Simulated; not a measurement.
# A YN/CaO heterostructure: alignment and tunnelling, part 2 of 6

Aim: the band alignment of YN/CaO and what a thin layer of the second crystal passes. The lead is YN rock salt(001) and the layer set into it CaO rock salt(001), on a common net of side 3.415 Å (-1.6 % and +0.0 % against typed lattice constants near PBE's). Layer spacings come from each crystal relaxed along the normal on that net, and the joins take the mean spacing. The first steps treat the bulk crystals alone. r2SCAN has lattice constants of its own, so the true strain differs.

r2SCAN DFT, plane waves, PAW files (the session's first sound run).

So far. Step 3 (The bulk crystal and its band edges, strain -0.0001 …): The searched edges give 4.16 eV, as on the mesh.

## (4) Relaxing along the normal, strain -0.0164, crystal YN rock salt(001)

System of this step: YN. The structure is tetragonal, space group I4/mmm (No. 139). Conventional cell: a = 3.415 Å, b = 3.415 Å, c = 4.966 Å, α = 90.00°, β = 90.00°, γ = 90.00°. Nearest to N lie 6 Y at 2.41 to 2.48 Å. Y has 6 N at 2.41 to 2.48 Å nearest. Farther neighbours and most contacts between anions are not listed.

The crystal is held to the common net and relaxed along the normal.

Contents of input.yaml:

```yaml
crystal:
  lattice:
    - [3.415, 0.0, 0.0]
    - [0.0, 3.415, 0.0]
    - [0.0, 0.0, 4.9663224791]
  atoms:
    - { symbol: "N", position: [0.0, 0.0, 0.0] }
    - { symbol: "Y", position: [0.5, 0.5, 0.0] }
    - { symbol: "N", position: [0.5, 0.5, 0.5] }
    - { symbol: "Y", position: [0.0, 0.0, 0.5] }
kpoints:
  mp_grid: { grid: [8, 8, 6] }
scf:
  occupations: { method: fixed }
  max_iter: 120
hamiltonian:
  xc: r2scan
output: {}
relax:
  f_tol: 0.01
  max_steps: 40
  cell: { fix: [a, b, angles] }
```

The run is started by

```console
$ dft run input.yaml --threads 4 --pin off --max-ram 10240MiB --backend cpu --events-out ev --progress --plain --runs-dir out
```

Numbers of over 12 decimals in the logs are rounded to 6 here.

Log:

```text
[...]
Crystal: 4 atoms, lattice volume = 57.918 Å³
Basis set: ecut = 500 eV, 1459 PW (Γ), exchange–correlation on 100×100×160 points (64 copies of the dense FFT grid, shifted against one another)
Bands: 20, of which v1, the nominal top of the filled ones, is band 16 counted from 1 (15 counted from 0)
Symmetry: 32 space group operations
[...]
k-points: 60 of 384
[...]
SCF iter   1: F=—  HF=-8496.812159 eV  |F-HF|=—  |Δ(HF+E_count)|=         —  Δρ=1.13e-2  dr2=1.05e-1  dr2_τ=1.85e-1  ethr=1.77e-3  ⟨swp⟩=4.2  Hψ=4750  notcnv=0  defer=92
[...]
SCF iter   7: F=-8496.923206 eV  HF=-8496.923206 eV  |F-HF|=1.25e-8  |Δ(HF+E_count)|=   4.83e-8  Δρ=4.91e-6  dr2=1.89e-8  dr2_τ=1.34e-9  ethr=8.42e-11  ⟨swp⟩=4.0  Hψ=3748  notcnv=0
SCF 1 converged in 7 iterations: F = -8496.923206 eV  dr2 = 1.89e-8
[...]
relax step   1: F+E_penalty+E_count = -8496.92320625 eV  Δ(F+E_penalty+E_count) = +0.000e0 eV  max|allowed force component| = 7.876e-30 eV/Å  Δτ_max = 0.0000 Å  P = +2.550 GPa  Ω = 57.918 Å³  fix = [a, b, alpha, beta, gamma]  reactions: a +4.939, b +4.939 GPa  (7 SCF iters, dr2 threshold 1.00e-7 eV, accepted)
Crystal: 4 atoms, lattice volume = 57.275 Å³
Basis set: ecut = 500 eV, 1449 PW (Γ), exchange–correlation on 100×100×160 points (64 copies of the dense FFT grid, shifted against one another)
[...]
SCF iter   5: F=-8496.925474 eV  HF=-8496.925474 eV  |F-HF|=6.03e-8  |Δ(HF+E_count)|=   3.25e-7  Δρ=2.78e-5  dr2=1.69e-7  dr2_τ=2.69e-8  ethr=1.25e-9  ⟨swp⟩=3.0  Hψ=4667  notcnv=0
SCF 2 converged in 5 iterations: F = -8496.925474 eV  dr2 = 1.69e-7
relax step   2: F+E_penalty+E_count = -8496.92547415 eV  Δ(F+E_penalty+E_count) = -2.268e-3 eV  max|allowed force component| = 8.135e-31 eV/Å  Δτ_max = 0.0000 Å  P = +4.412 GPa  Ω = 57.275 Å³  energy of the carried Pulay correction = +2.773e-4 eV  fix = [a, b, alpha, beta, gamma]  reactions: a +5.959, b +5.959 GPa  (5 SCF iters, dr2 threshold 4.00e-7 eV, accepted)
Crystal: 4 atoms, lattice volume = 57.514 Å³
Basis set: ecut = 500 eV, 1457 PW (Γ), exchange–correlation on 100×100×160 points (64 copies of the dense FFT grid, shifted against one another)
[...]
SCF iter   5: F=-8496.926302 eV  HF=-8496.926302 eV  |F-HF|=6.47e-9  |Δ(HF+E_count)|=   3.81e-8  Δρ=1.04e-5  dr2=2.28e-8  dr2_τ=3.33e-9  ethr=1.25e-9  ⟨swp⟩=4.0  Hψ=3726  notcnv=0
SCF 3 converged in 5 iterations: F = -8496.926302 eV  dr2 = 2.28e-8
relax step   3: F+E_penalty+E_count = -8496.92630204 eV  Δ(F+E_penalty+E_count) = -8.279e-4 eV  max|allowed force component| = 9.811e-30 eV/Å  Δτ_max = 0.0000 Å  P = +3.696 GPa  Ω = 57.514 Å³  energy of the carried Pulay correction = +1.738e-4 eV  fix = [a, b, alpha, beta, gamma]  reactions: a +5.574, b +5.574 GPa  (5 SCF iters, dr2 threshold 4.00e-7 eV, accepted)
[...]
relax step   4: F+E_penalty+E_count = -8496.92630845 eV  Δ(F+E_penalty+E_count) = -6.406e-6 eV  max|allowed force component| = 5.916e-30 eV/Å  Δτ_max = 0.0000 Å  P = +3.727 GPa  Ω = 57.504 Å³  energy of the carried Pulay correction = +1.782e-4 eV  fix = [a, b, alpha, beta, gamma]  reactions: a +5.590, b +5.590 GPa  (4 SCF iters, dr2 threshold 8.88e-9 eV, accepted)
Basis set: ecut = 500 eV, 1457 PW (Γ), exchange–correlation on 100×100×144 points (64 copies of the dense FFT grid, shifted against one another)
[...]
SCF iter   4: F=-8496.926131 eV  HF=-8496.926131 eV  |F-HF|=7.64e-11  |Δ(HF+E_count)|=  7.33e-10  Δρ=4.60e-7  dr2=2.51e-11  dr2_τ=2.12e-11  ethr=1.00e-12  ⟨swp⟩=3.1  Hψ=4970  notcnv=0
SCF 5 converged in 4 iterations: F = -8496.926131 eV  dr2 = 2.51e-11
relax step   5: F+E_penalty+E_count = -8496.92613065 eV  Δ(F+E_penalty+E_count) = +1.778e-4 eV  max|allowed force component| = 2.588e-30 eV/Å  Δτ_max = 0.0000 Å  P = +3.726 GPa  Ω = 57.504 Å³  fix = [a, b, alpha, beta, gamma]  reactions: a +5.590, b +5.590 GPa  stress off target by 1.15e-3 GPa on what of the cell is left free  SCF on the basis re-selected at this cell (its energy is not comparable with the rows above)  (4 SCF iters)
[...]
SCF converged after 4 iterations
Free energy (F): -8496.926131 eV
[...]
Internal energy: -8496.926131 eV  (E = F + TS)
E sigma→0 (E₀):  -8496.926131 eV
Fermi energy:    12.093777 eV
[...]
--- Stress (GPa, compression-positive) ---
        5.590301      -0.000000       0.000000
       -0.000000       5.590301       0.000000
        0.000000       0.000000      -0.001153
  P = ⅓ Tr σ = 3.7265 GPa (37.265 kbar)
--- Relaxed structure (4 steps of the walk, 4 accepted, 1 SCFs on fresh bases) ---
[...]
cell:  # Å, volume = 57.5039 Å³
    - [3.415, 0, 0.0]
    - [0, 3.415, 0.0]
    - [0.0, 0.0, 4.930781]
  atoms:
    - { symbol: N, position: [0, 0, 0.0] }
    - { symbol: Y, position: [0.5, 0.5, 0.0] }
    - { symbol: N, position: [0.5, 0.5, 0.500000] }
    - { symbol: Y, position: [0, 0, 0.500000] }
```

Run time: 9.6 s. Hardware: 4 threads of Arm Neoverse V2, shared host; peak memory 0.57 GiB.

The steps of the relaxation:

```
step  energy less that of the first step (eV)  largest force component (eV/Å)  pressure (GPa)  volume (Å³)
   1                                   0.0000                          0.0000            2.55        57.92
   2                                  -0.0023                          0.0000            4.41        57.27
   3                                  -0.0031                          0.0000            3.70        57.51
   4                                  -0.0031                          0.0000            3.73        57.50
  5*                                  -0.0029                          0.0000            3.73        57.50
```

Relaxation steps marked * repeat the geometry before them on a plane-wave basis chosen anew for their cell, so energy and pressure can jump there.

The run keeps the 32 symmetry operations that it works with, so distortions that break them were not tested.

```
conventional cell, symmetrised  before  after  change
                         a (Å)   3.415  3.415  +0.0 %
                         b (Å)   3.415  3.415  +0.0 %
                         c (Å)   4.966  4.931  -0.7 %
              volume (Å³/atom)   14.48  14.38  -0.7 %
```

The relaxed structure:

```xyz
4
Lattice="3.4150 0.0000 0.0000 0.0000 3.4150 0.0000 0.0000 0.0000 4.9308" Properties=species:S:1:pos:R:3 pbc="T T T"
N     0.0000    0.0000    0.0000
Y     1.7075    1.7075    0.0000
N     1.7075    1.7075    2.4654
Y     0.0000    0.0000    2.4654
```

This step gave:

```yaml
free_energy: -8496.9261 eV
fermi_energy: 12.09 eV
pressure: 3.726 GPa
```

The cell shrank by 0.7 % in volume.

## (5) The bulk crystal and its band edges, strain -0.0164, crystal YN rock salt(001)

The band edges of the next crystal.

Changes to input.yaml since step 4:

```diff
@@ -4,3 +4,3 @@
     - [0.0, 3.415, 0.0]
-    - [0.0, 0.0, 4.9663224791]
+    - [0.0, 0.0, 4.9307812284]
   atoms:
@@ -12,2 +12,3 @@
   mp_grid: { grid: [8, 8, 6] }
+  band_path: { path: [VBM, CBM], npoints: 24 }
 scf:
@@ -17,6 +18,7 @@
   xc: r2scan
-output: {}
-relax:
-  f_tol: 0.01
-  max_steps: 40
-  cell: { fix: [a, b, angles] }
+output:
+  eigenvalues: true
+checkpoint:
+  write: YN.run
+  compress: false
+  write_wavefunctions: false
```

Log:

```text
[...]
Crystal: 4 atoms, lattice volume = 57.504 Å³
Basis set: ecut = 500 eV, 1457 PW (Γ), exchange–correlation on 100×100×144 points (64 copies of the dense FFT grid, shifted against one another)
Bands: 20, of which v1, the nominal top of the filled ones, is band 16 counted from 1 (15 counted from 0)
Symmetry: 32 space group operations
[...]
k-points: 60 of 384
[...]
SCF iter   1: F=—  HF=-8496.812568 eV  |F-HF|=—  |Δ(HF+E_count)|=         —  Δρ=1.13e-2  dr2=1.05e-1  dr2_τ=1.88e-1  ethr=1.77e-3  ⟨swp⟩=4.3  Hψ=4700  notcnv=0  defer=95
[...]
SCF iter   7: F=-8496.926131 eV  HF=-8496.926131 eV  |F-HF|=1.02e-8  |Δ(HF+E_count)|=   3.71e-8  Δρ=4.50e-6  dr2=1.59e-8  dr2_τ=1.39e-9  ethr=2.52e-10  ⟨swp⟩=2.0  Hψ=2413  notcnv=0
SCF 1 converged in 7 iterations: F = -8496.926131 eV  dr2 = 1.59e-8
[...]
SCF converged after 7 iterations
Free energy (F): -8496.926131 eV
[...]
Internal energy: -8496.926131 eV  (E = F + TS)
E sigma→0 (E₀):  -8496.926131 eV
Fermi energy:    12.093712 eV
[...]
--- Band table (eV; the first three rows and the last of 60) ---
  k-point 0: bands = [... 12 lower, 11.7275, 12.0009, 12.0937, 12.0937, 12.6502, 15.5259, 15.7131, 15.7131]
  k-point 1: bands = [... 12 lower, 11.6949, 11.6949, 11.9691, 11.9691, 12.7840, 15.2238, 16.1321, 16.1321]
  k-point 2: bands = [... 12 lower, 11.6363, 11.6363, 11.7560, 11.7560, 13.1752, 14.5340, 17.1715, 17.1715]
  k-point 59: bands = [... 12 lower, 10.6289, 10.6289, 10.6289, 10.6289, 16.3935, 16.3935, 16.3935, 16.3935]
```

It took 4.7 s on 4 threads; peak memory 0.51 GiB; 17 s of CPU time.

Numbers from this step:

```yaml
gap_on_the_k_mesh: 0.4964 eV
gap_on_path: 0.4964 eV, by band count; negative where bands overlap
edge_places_on_path: 0, 1.301 1/A along the path
```

Electronic bands along the path, in eV, zero at the Fermi level (highest filled level under fixed occupations); v1 is the highest filled band, c1 the lowest empty one:

```
  point     v4     v3     v2     v1    c1    c2    c3    c4
    VBM  -0.37  -0.09   0.00   0.00  0.56  3.43  3.62  3.62
halfway  -1.68  -1.50  -0.62  -0.52  1.71  4.54  4.57  6.01
    CBM  -0.49  -0.49  -0.38  -0.38  0.50  0.50  7.34  7.34
```

The electronic bands as a text plot (rows in eV, shown from -2.7 to 3.6 only; labels by their first letter):

```
    3.5 |++++++++
    3.2 |        +++++       ++            ++
    3.0 |             ++   ++
    2.7 |               +++                  +++
    2.4 |               +++++++                 ++
    2.2 |             ++       ++
    1.9 |                        +++              ++
    1.6 |           ++              +++++           +++
    1.4 |        +++                     ++            ++
    1.1 |      ++                          +++++         ++
    0.8 |    ++                                 +++++++    ++
    0.6 |++++                                          ++++++++++
    0.3 |
    0.0 |******
   -0.2 |******************
   -0.5 |********     *******************************************
   -0.8 |      *****                *********            ****
   -1.0 |        *******                            *****
   -1.3 |           ***********                 *******
   -1.5 |***********  *****    **********************************
   -1.8 |           ****************         ***       **
   -2.1 |                  ******        ****     *****
   -2.3 |                    **  ********       **
   -2.6 |                      *****************
         V                                                      C
```

The searched edges give 0.496 eV, as on the mesh.

(Continued in part 3 of 6.)

[Logs are printed without paths, hosts, clocks, repeated set-up lines and the standing remarks that a program may print on its own settings, such as how far it seeks lower states.]

[Hosts, paths, dates, database ids (printed as entryN), source tags and the programs' standing remarks are cut or masked in the printed files.]
